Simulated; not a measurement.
Records of electronic-structure calculations.

**CdTe (model cell, started as CsCl type): from the cell to its phonons**

It takes space group Pm-3m (No. 221, cubic). The conventional cell has a = 3.699 Å, b = 3.699 Å, c = 3.699 Å, α = 90.00°, β = 90.00°, γ = 90.00°. Cd has 8 Te at 3.20 Å nearest. Te has 8 Cd at 3.20 Å nearest. Farther neighbours and most contacts between anions are not listed.

```xyz
2
Lattice="3.6994 0.0000 0.0000 0.0000 3.6994 0.0000 0.0000 0.0000 3.6994" Properties=species:S:1:pos:R:3 pbc="T T T"
Cd    0.0000    0.0000    0.0000
Te    1.8497    1.8497    1.8497
```

* method: DFT PBEsol, scalar-relativistic, plane waves, PAW; PAW set soft_1
* program: unnamed code
* settings of one run: cutoff 420 eV, 12×12×12 k-mesh, 4×4×4 q-mesh, Methfessel-Paxton occupations, smearing width 0.2 eV, PAW set soft 1
* cost: 4 runs, 9.5 min in all on 4 threads of Arm Neoverse V1, shared host (the runs of this entry)
* notes: The structure was built from a prototype and need not be the compound’s stable phase. The program’s warnings: eigensolver not converged and vibrations at or below zero. With no gap, or one that is small against the smearing, the frequencies hang on the k mesh and the smearing, most of all near Kohn anomalies. Spin-orbit coupling is left out, which can matter for the heavy elements here. The PAW files were made for PBE and serve the other functionals too. A phonon run warned that its eigensolver left some bands unconverged in a pass. The starting cell was built on a prototype and not taken from a measurement, so the phase need not exist. These are harmonic frequencies at zero temperature: anharmonic shifts, linewidths and thermal expansion are left out.
* space group after relaxation (within 0.01 Å): Pm-3m
* volume per atom: 25.3 Å³
* electronic character: no gap on this mesh
* highest optical mode at the zone centre (no LO-TO term): 64.5 cm⁻¹
* lowest optical zone-centre mode: 64.5 cm⁻¹
* lowest mode on the q mesh (acoustic modes at Γ apart): -127 cm⁻¹
* highest frequency on the path or at a solved wavevector: 101 cm⁻¹
* imaginary modes on the 4×4×4 q mesh: yes

Modes are clearly imaginary (beyond 10i cm⁻¹) at 8 of the 10 irreducible wavevectors, most at q = (0, -0.5, -0.5) (127.0i cm⁻¹), so this structure is not a minimum of the energy. The optical modes at Γ form one degenerate level at 64 cm⁻¹.

[Logs are printed without paths, hosts, clocks, repeated set-up lines and the standing remarks that a program may print on its own settings, such as how far it seeks lower states.]

[Hosts, paths, dates, database ids (printed as entryN), source tags and the programs' standing remarks are cut or masked in the printed files.]
